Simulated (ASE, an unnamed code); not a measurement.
# Antifluorite-type Na2S, size series (528 atoms): support functions against a reference, part 2 of 3

Wanted: errors and times of a linear-scaling basis for antifluorite-type Na2S, size series (528 atoms). A setting counts as converged where the r.m.s. difference of forces stays under 1 % of the r.m.s. force.

unnamed code; Kohn-Sham DFT, PBE, PAW (set soft_2), plane waves.

The cell: 176 S and 352 Na. Only the Γ point is sampled, in a cell whose shortest periodic width is 13 Å.

So far. Step 4 (Support functions medium): Forces differ from the reference by 0.38 meV/Å r.m.s., 0.36 % of their size, within a tolerance of 1 %; the energy by -0.73 meV/atom. Step 5 (Support functions high): Forces differ from the reference by 0.063 meV/Å r.m.s., 0.059 % of their size, well within a tolerance of 1 %; the energy by -0.58 meV/atom.

## (7) Support functions medium, density matrix cut at 8 Å

Level of this step: Kohn-Sham DFT, PBE, PAW (set soft_2), localised support functions (medium), truncated density matrix (unnamed code).

Cutting the density matrix at a range is meant to remove the step that grows fastest with size; it needs a cell with a gap.

Input file input.yaml:

```yaml
crystal:
  lattice:
    - [13.08, 0.0, 0.0]
    - [0.0, 13.08, 0.0]
    - [0.0, 0.0, 71.94]
  atoms:
    [... the 528 atom lines of step 2 ...]
kpoints:
  mp_grid: { grid: [1, 1, 1] }
hamiltonian:
  xc: pbe
scf:
  occupations: { method: fixed }
  eigensolver:
    kind:
      support_functions:
        accuracy: medium
        density_matrix: { truncated: { cutoff_radius: 8.0 } }
  max_iter: 150
output:
  forces: true
```

Launch:

```console
dft run input.yaml --threads 32 --pin off --max-ram 143360MiB --backend cuda --events-out ev --progress --plain --runs-dir out
```

Numbers of over 12 decimals in the logs are rounded to 6 here.

Log:

```text
Warning: scf.eigensolver.kind.support_functions: disabling space-group detection — the functions' gradient is summed over unrotated k-points, so no spatial operation reduces the k-mesh or symmetrises the density; time reversal is kept, so that k and −k are solved as one point where they differ and the mesh holds both, and exact exchange and, on two spinor components, a DFT+U term hold to it where the run has them: [...]
settings of this run that can trade accuracy for cost: scf.eigensolver.kind.support_functions; scf.eigensolver.kind.support_functions.density_matrix.truncated [...]
Engine: dft, aarch64-unknown-linux-gnu
Pseudopotentials: kind: paw
Pseudopotential: S, paw, valence charge 6, recommended cutoff 420 eV (normal), S.paw
Pseudopotential: Na, paw, valence charge 9, recommended cutoff 420 eV (normal), Na.paw
[... 5 lines on functional and potentials left out ...]
device memory: the entry about to start is reckoned to put 13.9 GiB on a device that reports 182.5 GiB free
GPU FFT provider: cuFFT
GPU libraries: cuBLAS 13.8.1, cuFFT 12.4.0, cuSOLVER 12.3.2
GPU matrix products: emulated (plane waves: as basis.precision tells), large ones in fixed point in workspaces of 1.00 GiB
Crystal: 528 atoms, lattice volume = 12307.956 Å³
Basis set: ecut = 420 eV, 240385 PW (Γ), exchange–correlation on 180×180×972 points (8 copies of the dense FFT grid, shifted against one another)
Bands: 2177, of which v1, the nominal top of the filled ones, is band 2112 counted from 1 (2111 counted from 0)
Symmetry: 1 space group operations
k-points: 1
[... 5 lines on functional and potentials left out ...]
Initial density: superposition of atomic densities (chi_scale 0.1, normalization cell, long waves kept (reshape's long-wave potential 0.06 eV rms))
Initial wavefunctions: pseudopotential atomic-orbital guess
GPU buffer pool allocated for 3936600 grid points (all kernels)
Functional: x = pbe(κ = 0.804, μ = 0.219515), c = pbe(β = 0.066725)
Error: SCF: the resolvent from which the truncated density matrix is computed was not found; set scf.eigensolver.kind.support_functions.density_matrix: full, or a larger density_matrix.truncated.cutoff_radius: any larger value if it is now below 11 Å, [...]
```

The job ended after 1.8 s (1 × NVIDIA GB200 with 32 threads of Arm Neoverse V2, shared host; peak memory 2.2 GiB).

That memory is the host's; the program planned up to 13.9 GiB on the GPU.

The run ended with an error.

The program's message: “Error: SCF: the resolvent from which the truncated density matrix is computed was not found; set scf.eigensolver.kind.support_functions.density_matrix: full, or a larger density_matrix.truncated.cutof …”

## (8) Support functions medium, density matrix cut at 10 Å

Cutting the density matrix at a range is meant to remove the step that grows fastest with size; it needs a cell with a gap.

Changes to input.yaml since step 7:

```diff
@@ -17,3 +17,3 @@
         accuracy: medium
-        density_matrix: { truncated: { cutoff_radius: 8.0 } }
+        density_matrix: { truncated: { cutoff_radius: 10.0 } }
   max_iter: 150
```

Log:

```text
Warning: scf.eigensolver.kind.support_functions: disabling space-group detection — the functions' gradient is summed over unrotated k-points, so no spatial operation reduces the k-mesh or symmetrises the density; time reversal is kept, so that k and −k are solved as one point where they differ and the mesh holds both, and exact exchange and, on two spinor components, a DFT+U term hold to it where the run has them: [...]
settings of this run that can trade accuracy for cost: scf.eigensolver.kind.support_functions; scf.eigensolver.kind.support_functions.density_matrix.truncated [...]
Engine: dft, aarch64-unknown-linux-gnu
Pseudopotentials: kind: paw
Pseudopotential: S, paw, valence charge 6, recommended cutoff 420 eV (normal), S.paw
Pseudopotential: Na, paw, valence charge 9, recommended cutoff 420 eV (normal), Na.paw
[... 5 lines on functional and potentials left out ...]
device memory: the entry about to start is reckoned to put 14.0 GiB on a device that reports 182.5 GiB free
GPU FFT provider: cuFFT
GPU libraries: cuBLAS 13.8.1, cuFFT 12.4.0, cuSOLVER 12.3.2
GPU matrix products: emulated (plane waves: as basis.precision tells), large ones in fixed point in workspaces of 1.00 GiB
Crystal: 528 atoms, lattice volume = 12307.956 Å³
Basis set: ecut = 420 eV, 240385 PW (Γ), exchange–correlation on 180×180×972 points (8 copies of the dense FFT grid, shifted against one another)
Bands: 2177, of which v1, the nominal top of the filled ones, is band 2112 counted from 1 (2111 counted from 0)
Symmetry: 1 space group operations
k-points: 1
[... 5 lines on functional and potentials left out ...]
Initial density: superposition of atomic densities (chi_scale 0.1, normalization cell, long waves kept (reshape's long-wave potential 0.06 eV rms))
Initial wavefunctions: pseudopotential atomic-orbital guess
GPU buffer pool allocated for 3936600 grid points (all kernels)
Functional: x = pbe(κ = 0.804, μ = 0.219515), c = pbe(β = 0.066725)
SCF iter   1: F=—  HF=-682552.436205 eV  |F-HF|=—  |Δ(HF+E_count)|=         —  Δρ=3.70e-2  dr2=1.30e2  ethr=1.00e-1
preconditioner: auto → Resta (q_TF=auto, 2.283 Å⁻¹)  ε∞=12.8  [insulator: Δε(μ)=2.388 eV  Ē_g=7.311 eV  n_scr=2488 (ndim 8)  ℏωp=12.6 eV  f_vac=0.000  ε∞_Penn≈4.0]
SCF iter   2: F=—  HF=-682547.831942 eV  |F-HF|=—  |Δ(HF+E_count)|=    4.60e0  Δρ=1.35e-2  dr2=2.22e1  ethr=3.08e-3
Error: SCF: the resolvent from which the truncated density matrix is computed was not found; set scf.eigensolver.kind.support_functions.density_matrix: full, or a larger density_matrix.truncated.cutoff_radius: any larger value if it is now below 11 Å, [...]
```

Run time: 2.8 s. Hardware: 1 × NVIDIA GB200 with 32 threads; peak memory 2.2 GiB.

That memory is the host's; the program planned up to 14 GiB on the GPU.

The run ended with an error.

The program's message: “Error: SCF: the resolvent from which the truncated density matrix is computed was not found; set scf.eigensolver.kind.support_functions.density_matrix: full, or a larger density_matrix.truncated.cutof …”

## (9) Support functions medium, density matrix cut at 12 Å

Cutting the density matrix at a range is meant to remove the step that grows fastest with size; it needs a cell with a gap.

Changes to input.yaml since step 8:

```diff
@@ -17,3 +17,3 @@
         accuracy: medium
-        density_matrix: { truncated: { cutoff_radius: 10.0 } }
+        density_matrix: { truncated: { cutoff_radius: 12.0 } }
   max_iter: 150
```

Log:

```text
[...]
GPU FFT provider: cuFFT
GPU libraries: cuBLAS 13.8.1, cuFFT 12.4.0, cuSOLVER 12.3.2
[...]
Crystal: 528 atoms, lattice volume = 12307.956 Å³
Basis set: ecut = 420 eV, 240385 PW (Γ), exchange–correlation on 180×180×972 points (8 copies of the dense FFT grid, shifted against one another)
Bands: 2177, of which v1, the nominal top of the filled ones, is band 2112 counted from 1 (2111 counted from 0)
Symmetry: 1 space group operations
k-points: 1
[...]
GPU buffer pool allocated for 3936600 grid points (all kernels)
[...]
SCF iter   1: F=—  HF=-682552.436257 eV  |F-HF|=—  |Δ(HF+E_count)|=         —  Δρ=3.70e-2  dr2=1.30e2  ethr=1.00e-1
[...]
SCF iter  11: F=—  HF=-682550.802642 eV  |F-HF|=—  |Δ(HF+E_count)|=   2.37e-3  Δρ=9.44e-6  dr2=7.04e-6  ethr=4.01e-10
SCF iter  12: F=-682550.803202 eV  HF=-682550.803203 eV  |F-HF|=1.06e-6  |Δ(HF+E_count)|=   5.61e-4  Δρ=4.66e-6  dr2=2.03e-6  ethr=1.67e-10
WARN: states of the grid below an occupied one that the support functions miss were sought only among those that the levels near the highest filled one couple to: one that couples little to each, as a local one in a large cell, is not found (with such a state the run ended in a higher one, [...]
SCF 1 converged in 12 iterations: F = -682550.832391 eV  dr2 = 2.03e-6
[...]
SCF converged after 12 iterations
[...]
Free energy (F): -682550.832391 eV
[...]
Internal energy: -682550.832391 eV  (E = F + TS)
E sigma→0 (E₀):  -682550.832391 eV
Fermi energy:    2.134009 eV
[...]
Σ components = -682550.832391   (vs F -682550.832391, Δ=0.00e0)
--- Forces (eV/Å), atoms counted from 1 ---
[... 528 lines of forces left out ...]
  max |Σ_I F_I| component: 7.18e-3 eV/Å
```

Elapsed: 7.7 s, on 1 × NVIDIA GB200 with 32 threads; peak memory 2.5 GiB.

That memory is the host's; the program planned up to 14.1 GiB on the GPU.

The program notes that the search for missed states was only partial.

Keys that differ from the reference: support_functions.accuracy = "medium", support_functions.density_matrix.truncated.cutoff_radius = 12.0 and scf.max_iter = 150.

Forces differ from the reference by 0.38 meV/Å r.m.s., 0.35 % of their size, within a tolerance of 1 %; the energy by -0.73 meV/atom.

## (10) Support functions medium, density matrix cut at 15 Å

Cutting the density matrix at a range is meant to remove the step that grows fastest with size; it needs a cell with a gap.

Changes to input.yaml since step 9:

```diff
@@ -17,3 +17,3 @@
         accuracy: medium
-        density_matrix: { truncated: { cutoff_radius: 12.0 } }
+        density_matrix: { truncated: { cutoff_radius: 15.0 } }
   max_iter: 150
```

Log:

```text
[...]
GPU FFT provider: cuFFT
GPU libraries: cuBLAS 13.8.1, cuFFT 12.4.0, cuSOLVER 12.3.2
[...]
Crystal: 528 atoms, lattice volume = 12307.956 Å³
Basis set: ecut = 420 eV, 240385 PW (Γ), exchange–correlation on 180×180×972 points (8 copies of the dense FFT grid, shifted against one another)
Bands: 2177, of which v1, the nominal top of the filled ones, is band 2112 counted from 1 (2111 counted from 0)
Symmetry: 1 space group operations
k-points: 1
[...]
GPU buffer pool allocated for 3936600 grid points (all kernels)
[...]
SCF iter   1: F=—  HF=-682552.436779 eV  |F-HF|=—  |Δ(HF+E_count)|=         —  Δρ=3.70e-2  dr2=1.30e2  ethr=1.00e-1
[...]
SCF iter  11: F=—  HF=-682550.802635 eV  |F-HF|=—  |Δ(HF+E_count)|=   2.36e-3  Δρ=9.44e-6  dr2=7.11e-6  ethr=4.07e-10
SCF iter  12: F=-682550.803149 eV  HF=-682550.803150 eV  |F-HF|=1.02e-6  |Δ(HF+E_count)|=   5.15e-4  Δρ=4.62e-6  dr2=2.02e-6  ethr=1.68e-10
[...]
SCF 1 converged in 12 iterations: F = -682550.832346 eV  dr2 = 2.02e-6
[...]
SCF converged after 12 iterations
[...]
Free energy (F): -682550.832346 eV
[...]
Internal energy: -682550.832346 eV  (E = F + TS)
E sigma→0 (E₀):  -682550.832346 eV
Fermi energy:    2.134015 eV
[...]
Σ components = -682550.832346   (vs F -682550.832346, Δ=0.00e0)
--- Forces (eV/Å), atoms counted from 1 ---
[... 528 lines of forces left out ...]
  max |Σ_I F_I| component: 7.19e-3 eV/Å
```

The job ended after 7.7 s (1 × NVIDIA GB200 with 32 threads; peak memory 2.5 GiB).

That memory is the host's; the program planned up to 14.1 GiB on the GPU.

Keys that differ from the reference: support_functions.accuracy = "medium", support_functions.density_matrix.truncated.cutoff_radius = 15.0 and scf.max_iter = 150.

Forces differ from the reference by 0.38 meV/Å r.m.s., 0.35 % of their size, within a tolerance of 1 %; the energy by -0.73 meV/atom.

## (11) Support functions medium, density matrix cut at 20 Å

Cutting the density matrix at a range is meant to remove the step that grows fastest with size; it needs a cell with a gap.

Changes to input.yaml since step 10:

```diff
@@ -17,3 +17,3 @@
         accuracy: medium
-        density_matrix: { truncated: { cutoff_radius: 15.0 } }
+        density_matrix: { truncated: { cutoff_radius: 20.0 } }
   max_iter: 150
```

Log:

```text
[...]
GPU FFT provider: cuFFT
GPU libraries: cuBLAS 13.8.1, cuFFT 12.4.0, cuSOLVER 12.3.2
[...]
Crystal: 528 atoms, lattice volume = 12307.956 Å³
Basis set: ecut = 420 eV, 240385 PW (Γ), exchange–correlation on 180×180×972 points (8 copies of the dense FFT grid, shifted against one another)
Bands: 2177, of which v1, the nominal top of the filled ones, is band 2112 counted from 1 (2111 counted from 0)
Symmetry: 1 space group operations
k-points: 1
[...]
GPU buffer pool allocated for 3936600 grid points (all kernels)
[...]
SCF iter   1: F=—  HF=-682552.435592 eV  |F-HF|=—  |Δ(HF+E_count)|=         —  Δρ=3.70e-2  dr2=1.30e2  ethr=1.00e-1
[...]
SCF iter  11: F=—  HF=-682550.802633 eV  |F-HF|=—  |Δ(HF+E_count)|=   2.26e-3  Δρ=9.49e-6  dr2=7.13e-6  ethr=4.07e-10
SCF iter  12: F=-682550.802767 eV  HF=-682550.802768 eV  |F-HF|=1.03e-6  |Δ(HF+E_count)|=   1.34e-4  Δρ=4.64e-6  dr2=2.02e-6  ethr=1.69e-10
[...]
SCF 1 converged in 12 iterations: F = -682550.831968 eV  dr2 = 2.02e-6
[...]
SCF converged after 12 iterations
[...]
Free energy (F): -682550.831968 eV
[...]
Internal energy: -682550.831968 eV  (E = F + TS)
E sigma→0 (E₀):  -682550.831968 eV
Fermi energy:    2.134020 eV
[...]
Σ components = -682550.831968   (vs F -682550.831968, Δ=0.00e0)
--- Forces (eV/Å), atoms counted from 1 ---
[... 528 lines of forces left out ...]
  max |Σ_I F_I| component: 7.18e-3 eV/Å
```

It took 7.8 s on 1 × NVIDIA GB200 with 32 threads; peak memory 2.5 GiB; 23 s of CPU time.

That memory is the host's; the program planned up to 14.2 GiB on the GPU.

Keys that differ from the reference: support_functions.accuracy = "medium", support_functions.density_matrix.truncated.cutoff_radius = 20.0 and scf.max_iter = 150.

Forces differ from the reference by 0.38 meV/Å r.m.s., 0.35 % of their size, within a tolerance of 1 %; the energy by -0.73 meV/atom.

Runs without a result: support functions medium, density matrix cut at 6 Å (refused); support functions medium, density matrix cut at 8 Å (error); support functions medium, density matrix cut at 10 Å (error).

## (12) All settings compared

Differences are against the plane-wave reference (Kohn-Sham DFT, PBE, PAW (set soft_2), plane waves), whose r.m.s. force component is 0.107 eV/Å. Energies are set beside the reference only for runs with its functional, potentials and electron count. Times are for 1 × NVIDIA GB200 with 32 threads of Arm Neoverse V2, shared host. The reference's time includes the DOS, ELF, the stress and grids, which some other runs skip.

| run | Δ force, r.m.s. (meV/Å) | share of r.m.s. force (%) | Δ energy (meV/atom) | Δ gap (eV) | cycles | time | host memory (GiB) | planned on the GPU (GiB) |
| --- | --- | --- | --- | --- | --- | --- | --- | --- |
| reference | - | - | - | - | 8 | 15 s | 6.2 | 59 |
| support functions low | 0.38 | 0.356 | -0.733 | 3.0e-4 | 10 | 7.8 s | 2.8 | 14 |
| support functions medium | 0.38 | 0.356 | -0.733 | 3.0e-4 | 10 | 7.8 s | 2.6 | 14 |
| support functions high | 0.063 | 0.059 | -0.582 | 2.0e-4 | 14 | 16 s | 3.2 | 27 |
| support functions medium, density matrix cut at 12 Å | 0.378 | 0.354 | -0.729 | - | 12 | 7.7 s | 2.5 | 14 |
| support functions medium, density matrix cut at 15 Å | 0.378 | 0.354 | -0.729 | - | 12 | 7.7 s | 2.5 | 14 |
| support functions medium, density matrix cut at 20 Å | 0.378 | 0.354 | -0.728 | - | 12 | 7.8 s | 2.5 | 14 |

## (13) What the reference run shows

With the settings judged, the reference run is read for its physics.

[end of part 2 of 3]

[Logs are printed without paths, hosts, clocks, repeated set-up lines and the standing remarks that a program may print on its own settings, such as how far it seeks lower states.]

[Hosts, paths, dates, database ids (printed as entryN), source tags and the programs' standing remarks are cut or masked in the printed files.]
